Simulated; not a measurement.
# What other settings do to the phonons of AgF (model cell, started as layered BN type), part 2 of 2

Wanted: the effect of changed and faulty phonon settings on AgF (model cell, started as layered BN type).

DFT PBEsol, scalar-relativistic, plane waves, PAW.

So far, highest frequency on the path or at a solved wavevector (cm⁻¹): step 3 (response at finite wavevector) 266.

The structure was built from a prototype and need not be the compound's stable phase.

## 5. Test: first element's mass doubled

The change under test: first element's mass doubled. Force constants stay, and frequencies scale with the masses.

Input file input.yaml:

```yaml
crystal:
  lattice:
    - [4.1018079834, -2.9963e-06, 0.0]
    - [-2.0509013968, 3.5522714132, 0.0]
    - [0.0, 0.0, 4.8216818981]
  atoms:
    - { symbol: Ag, position: [0.3333333333, 0.6666666667, 0.25] }
    - { symbol: Ag, position: [0.6666666667, 0.3333333333, 0.75] }
    - { symbol: F, position: [0.6666666667, 0.3333333333, 0.25] }
    - { symbol: F, position: [0.3333333333, 0.6666666667, 0.75] }
kpoints:
  mp_grid: { grid: [12, 12, 8] }
hamiltonian:
  xc: pbesol
scf:
  occupations: { method: methfessel_paxton, width: 0.15 }
output:
  eigenvalues: true
phonons:
  method: dfpt
  qmesh: [2, 2, 2]
  temperatures: { t_max: 1000, t_step: 50 }
  qpath:
    path:
      - [[0.0, 0.0, 0.0], [0.5, 0.0, 0.0], [0.33333333, 0.33333333, 0.0], [0.0, 0.0, 0.0], [0.0, 0.0, 0.5], [0.5, 0.0, 0.5], [0.33333333, 0.33333333, 0.5], [0.0, 0.0, 0.5]]
      - [[0.5, 0.0, 0.5], [0.5, 0.0, 0.0]]
      - [[0.33333333, 0.33333333, 0.5], [0.33333333, 0.33333333, 0.0]]
    npoints: 10
  masses: [{ species: Ag, mass: 215.736 }]
```

Launch:

```console
$ dft run input.yaml --threads 4 --pin off --max-ram 7168MiB --backend cpu --events-out ev --progress --plain --runs-dir out
```

Numbers of over 12 decimals in the logs are rounded to 6 here.

Output:

```text
Warning: phonons: the dynamical matrix that this run interpolates holds no multipole term above the dipole-dipole one, and a site of this crystal is no centre of inversion, so its interpolated transverse optical and acoustic branches and sound speeds can stay off near Gamma, and the density of states and the thermodynamics with them. What a run solves at a wave vector of phonons.qpoints, Gamma apart, where the deck admits one, is free of this, and under fd what a larger phonons.supercell samples
Engine: dft, aarch64-unknown-linux-gnu
Pseudopotentials: kind: paw
Pseudopotential: Ag, paw, valence charge 19, recommended cutoff 420 eV (normal), Ag.paw
Pseudopotential: F, paw, valence charge 7, recommended cutoff 420 eV (normal), F.paw
Functional definition: PBEsol
  exchange = pbesol_x
  correlation = pbesol_c
Crystal: 4 atoms, lattice volume = 70.255 Å³
Basis set: ecut = 420 eV, 1349 PW (Γ), exchange–correlation on 60×60×72 points (8 copies of the dense FFT grid, shifted against one another)
Bands: 32, of which v1, the nominal top of the filled ones, is band 26 counted from 1 (25 counted from 0)
Symmetry: 24 space group operations
k-points: 95 of 1152
Non-local potential: Ag, projectors of the file, l = 0: 3, l = 1: 2, l = 2: 2, l = 3: 1
Non-local potential: F, projectors of the file, l = 0: 2, l = 1: 2, l = 2: 1
PAW form: soft (Blöchl's): semilocal exchange-correlation on the pseudo side does not see the compensation charge
PAW frozen core: Ag, regenerated for the run's functional, and the local potential with it (the file was generated under x = pbe(κ = 0.804, μ = 0.219515), c = pbe(β = 0.066725))
PAW frozen core: F, regenerated for the run's functional, and the local potential with it (the file was generated under x = pbe(κ = 0.804, μ = 0.219515), c = pbe(β = 0.066725))
PAW one-centre angular grid: Ag, 590 points (default); XC on 64 Gauss nodes
PAW one-centre angular grid: F, 110 points (default); XC on 64 Gauss nodes
Initial density: superposition of atomic densities (neutral atoms: chi_scale 0, normalization atom), corrected by the library's trained network
Initial wavefunctions: pseudopotential atomic-orbital guess
Functional: x = pbesol(κ = 0.804, μ = 0.123457), c = pbesol(β = 0.046)
SCF iter   1: F=—  HF=-16642.869948 eV  |F-HF|=—  |Δ(HF+E_count)|=         —  Δρ=1.43e-2  dr2=9.73e-2  ethr=1.77e-3  ⟨swp⟩=5.1  Hψ=10449  notcnv=0  defer=7
preconditioner: auto → LDOS  [metal: Δε(μ)=0.018 eV  Ē_g=11.745 eV  σ=0.150 eV  W_gap=0.10  n_scr=20 (ndim 8)  ℏωp=26.6 eV  f_vac=0.199  D(μ)=1.09/eV (n_scr^D=2)  β→1.0]
SCF iter   2: F=—  HF=-16642.882984 eV  |F-HF|=—  |Δ(HF+E_count)|=   1.30e-2  S|Δr|=    0.00e0  Δρ=1.63e-2  dr2=1.22e-1  ethr=1.87e-4  ⟨swp⟩=2.0  Hψ=5924  notcnv=0  defer=152
SCF iter   3: F=—  HF=-16642.848383 eV  |F-HF|=—  |Δ(HF+E_count)|=   3.46e-2  S|Δr|=    0.00e0  Δρ=3.76e-3  dr2=5.93e-3  ethr=1.87e-4  ⟨swp⟩=2.0  Hψ=4585  notcnv=0  defer=152
SCF iter   4: F=—  HF=-16642.846740 eV  |F-HF|=—  |Δ(HF+E_count)|=   1.64e-3  S|Δr|=    0.00e0  Δρ=4.02e-4  dr2=1.06e-4  ethr=1.14e-5  ⟨swp⟩=2.0  Hψ=4501  notcnv=0  defer=152
SCF iter   5: F=—  HF=-16642.846718 eV  |F-HF|=—  |Δ(HF+E_count)|=   2.14e-5  S|Δr|=    0.00e0  Δρ=3.22e-5  dr2=2.98e-7  ethr=2.03e-7  ⟨swp⟩=2.3  Hψ=4373  notcnv=0  defer=152
SCF iter   6: F=—  HF=-16642.846719 eV  |F-HF|=—  |Δ(HF+E_count)|=   7.84e-7  S|Δr|=    0.00e0  Δρ=3.68e-6  dr2=4.36e-9  ethr=5.74e-10  ⟨swp⟩=2.0  Hψ=4989  notcnv=0  defer=151
SCF iter   7: F=—  HF=-16642.846719 eV  |F-HF|=—  |Δ(HF+E_count)|=   1.27e-9  S|Δr|=    0.00e0  Δρ=3.54e-7  dr2=5.06e-11  ethr=8.39e-12  ⟨swp⟩=2.0  Hψ=4566  notcnv=0  defer=151
SCF iter   8: F=-16642.846719 eV  HF=-16642.846719 eV  |F-HF|=3.64e-12  |Δ(HF+E_count)|=  8.00e-11  S|Δr|=    0.00e0  Δρ=4.11e-8  dr2=9.11e-13  ethr=1.00e-12  ⟨swp⟩=9.1  Hψ=14171  notcnv=0
SCF 1 converged in 8 iterations: F = -16642.846719 eV  dr2 = 9.11e-13
[...]
eigensolver tolerance schedule: the retry pair's looser diagonalisation over-reported the residual by 593053.58 of it (diagonalisation noise at an unbounded share of the residual, at the tolerance the schedule requests for it); recorded, not acted on — ethr = c·dr2/N_el stays at c = 1.0e-1
[...]
SCF 2 converged in 3 iterations: F = -16642.846719 eV  dr2 = 2.25e-12
phonons: the bands overlap, so this run is a metal and interpolates without the dipole-dipole term. If the crystal is really an insulator or semiconductor, its LO-TO splitting is missing
NSCF: frozen V_eff on 95 k-points
NSCF: frozen V_eff on 370 k-points
DFPT response loops at q = (0, 0, 0) (fractional): preconditioner auto → none (partly filled bands, converged f_vac=0.199); β = 0.50; Broyden in place of MSR1
NSCF: frozen V_eff on 740 k-points
DFPT response loops at q = (0, 0, -0.5) (fractional): mixed as the last ones told, above
```

Elapsed: 2 min, on 4 threads of Arm Neoverse V2, shared host; peak memory 1.9 GiB.

The run was cut off at the time limit after its SCF cycle had converged; no result of it is taken.

The program's message: “Warning: rende”

## 6. Test: coarser exchange-correlation grid

The change under test: coarser exchange-correlation grid. A coarse grid for exchange and correlation breaks translation symmetry slightly, which shows in the acoustic modes.

input.yaml, as its differences from that of step 5:

```diff
@@ -28,2 +28,3 @@
     npoints: 10
-  masses: [{ species: Ag, mass: 215.736 }]
+basis:
+  xc_grid: 1
```

Output:

```text
Warning: phonons: the dynamical matrix that this run interpolates holds no multipole term above the dipole-dipole one, and a site of this crystal is no centre of inversion, so its interpolated transverse optical and acoustic branches and sound speeds can stay off near Gamma, and the density of states and the thermodynamics with them. What a run solves at a wave vector of phonons.qpoints, Gamma apart, where the deck admits one, is free of this, and under fd what a larger phonons.supercell samples
Engine: dft, aarch64-unknown-linux-gnu
Pseudopotentials: kind: paw
Pseudopotential: Ag, paw, valence charge 19, recommended cutoff 420 eV (normal), Ag.paw
Pseudopotential: F, paw, valence charge 7, recommended cutoff 420 eV (normal), F.paw
Functional definition: PBEsol
  exchange = pbesol_x
  correlation = pbesol_c
Crystal: 4 atoms, lattice volume = 70.255 Å³
Basis set: ecut = 420 eV, 1349 PW (Γ)
Bands: 32, of which v1, the nominal top of the filled ones, is band 26 counted from 1 (25 counted from 0)
Symmetry: 24 space group operations
k-points: 95 of 1152
Non-local potential: Ag, projectors of the file, l = 0: 3, l = 1: 2, l = 2: 2, l = 3: 1
Non-local potential: F, projectors of the file, l = 0: 2, l = 1: 2, l = 2: 1
PAW form: soft (Blöchl's): semilocal exchange-correlation on the pseudo side does not see the compensation charge
PAW frozen core: Ag, regenerated for the run's functional, and the local potential with it (the file was generated under x = pbe(κ = 0.804, μ = 0.219515), c = pbe(β = 0.066725))
PAW frozen core: F, regenerated for the run's functional, and the local potential with it (the file was generated under x = pbe(κ = 0.804, μ = 0.219515), c = pbe(β = 0.066725))
PAW one-centre angular grid: Ag, 590 points (default); XC on 64 Gauss nodes
PAW one-centre angular grid: F, 110 points (default); XC on 64 Gauss nodes
Initial density: superposition of atomic densities (neutral atoms: chi_scale 0, normalization atom), corrected by the library's trained network
Initial wavefunctions: pseudopotential atomic-orbital guess
Functional: x = pbesol(κ = 0.804, μ = 0.123457), c = pbesol(β = 0.046)
SCF iter   1: F=—  HF=-16642.869951 eV  |F-HF|=—  |Δ(HF+E_count)|=         —  Δρ=1.43e-2  dr2=9.73e-2  ethr=1.77e-3  ⟨swp⟩=5.1  Hψ=10460  notcnv=0  defer=7
preconditioner: auto → LDOS  [metal: Δε(μ)=0.018 eV  Ē_g=11.745 eV  σ=0.150 eV  W_gap=0.10  n_scr=20 (ndim 8)  ℏωp=26.6 eV  f_vac=0.199  D(μ)=1.09/eV (n_scr^D=2)  β→1.0]
SCF iter   2: F=—  HF=-16642.885026 eV  |F-HF|=—  |Δ(HF+E_count)|=   1.51e-2  S|Δr|=    0.00e0  Δρ=1.67e-2  dr2=1.27e-1  ethr=1.87e-4  ⟨swp⟩=2.0  Hψ=5922  notcnv=0  defer=152
SCF iter   3: F=—  HF=-16642.848924 eV  |F-HF|=—  |Δ(HF+E_count)|=   3.61e-2  S|Δr|=    0.00e0  Δρ=4.13e-3  dr2=7.02e-3  ethr=1.87e-4  ⟨swp⟩=2.0  Hψ=4576  notcnv=0  defer=152
SCF iter   4: F=—  HF=-16642.846759 eV  |F-HF|=—  |Δ(HF+E_count)|=   2.16e-3  S|Δr|=    0.00e0  Δρ=4.32e-4  dr2=1.18e-4  ethr=1.35e-5  ⟨swp⟩=2.0  Hψ=4575  notcnv=0  defer=152
SCF iter   5: F=—  HF=-16642.846729 eV  |F-HF|=—  |Δ(HF+E_count)|=   3.05e-5  S|Δr|=    0.00e0  Δρ=2.98e-5  dr2=2.97e-7  ethr=2.27e-7  ⟨swp⟩=2.2  Hψ=4288  notcnv=0  defer=152
SCF iter   6: F=—  HF=-16642.846732 eV  |F-HF|=—  |Δ(HF+E_count)|=   3.24e-6  S|Δr|=    0.00e0  Δρ=3.76e-6  dr2=4.67e-9  ethr=5.71e-10  ⟨swp⟩=2.0  Hψ=4891  notcnv=0  defer=151
SCF iter   7: F=—  HF=-16642.846732 eV  |F-HF|=—  |Δ(HF+E_count)|=  8.51e-10  S|Δr|=    0.00e0  Δρ=3.66e-7  dr2=5.92e-11  ethr=8.99e-12  ⟨swp⟩=2.0  Hψ=4598  notcnv=0  defer=151
SCF iter   8: F=-16642.846732 eV  HF=-16642.846732 eV  |F-HF|=7.28e-12  |Δ(HF+E_count)|=  8.00e-11  S|Δr|=    0.00e0  Δρ=4.28e-8  dr2=1.09e-12  ethr=1.00e-12  ⟨swp⟩=9.1  Hψ=14181  notcnv=0
SCF 1 converged in 8 iterations: F = -16642.846732 eV  dr2 = 1.09e-12
[...]
eigensolver tolerance schedule: the retry pair's looser diagonalisation over-reported the residual by 593679.43 of it (diagonalisation noise at an unbounded share of the residual, at the tolerance the schedule requests for it); recorded, not acted on — ethr = c·dr2/N_el stays at c = 1.0e-1
[...]
SCF 2 converged in 3 iterations: F = -16642.846732 eV  dr2 = 2.27e-12
phonons: the bands overlap, so this run is a metal and interpolates without the dipole-dipole term. If the crystal is really an insulator or semiconductor, its LO-TO splitting is missing
NSCF: frozen V_eff on 95 k-points
NSCF: frozen V_eff on 370 k-points
DFPT response loops at q = (0, 0, 0) (fractional): preconditioner auto → none (partly filled bands, converged f_vac=0.200); β = 0.50; Broyden in place of MSR1
NSCF: frozen V_eff on 740 k-points
DFPT response loops at q = (0, 0, -0.5) (fractional): mixed as the last ones told, above
NSCF: frozen V_eff on 740 k-points
DFPT response loops at q = (0, -0.5, 0) (fractional): mixed as the last ones told, above
```

Run time: 2 min. Hardware: 4 threads; peak memory 2 GiB.

The run was cut off at the time limit after its SCF cycle had converged; no result of it is taken.

The program's message: “Warning: rende”

## 7. Outcome

| Property | Result |
| --- | --- |
| highest optical mode at the zone centre (no LO-TO term), base | 252 cm⁻¹ |
| lowest optical zone-centre mode, base | -11.8 cm⁻¹ |

In words: With finite displacements and looser force threshold in place of linear response, the modes at Γ move by up to 96.1 cm⁻¹, and the result is not to be trusted. With first element's mass doubled the run was stopped at its time limit after 117 s, which says nothing on the setting. With coarser exchange-correlation grid the run was stopped at its time limit after 117 s, which says nothing on the setting. The base run itself has imaginary modes: it ran to its end, but the structure is not a minimum. The q mesh stands for a supercell only 8.2 Å across, so branches between the solved wavevectors are rough. With no gap, or one that is small against the smearing, the frequencies hang on the k mesh and the smearing, most of all near Kohn anomalies. A semilocal functional can close a gap that the real compound would have, so the metallic treatment may be an artefact of the level. The starting cell was built on a prototype and not taken from a measurement, so the phase need not exist. These are harmonic frequencies at zero temperature: anharmonic shifts, linewidths and thermal expansion are left out.

[Logs are printed without paths, hosts, clocks, repeated set-up lines and the standing remarks that a program may print on its own settings, such as how far it seeks lower states.]

[Hosts, paths, dates, database ids (printed as entryN), source tags and the programs' standing remarks are cut or masked in the printed files.]
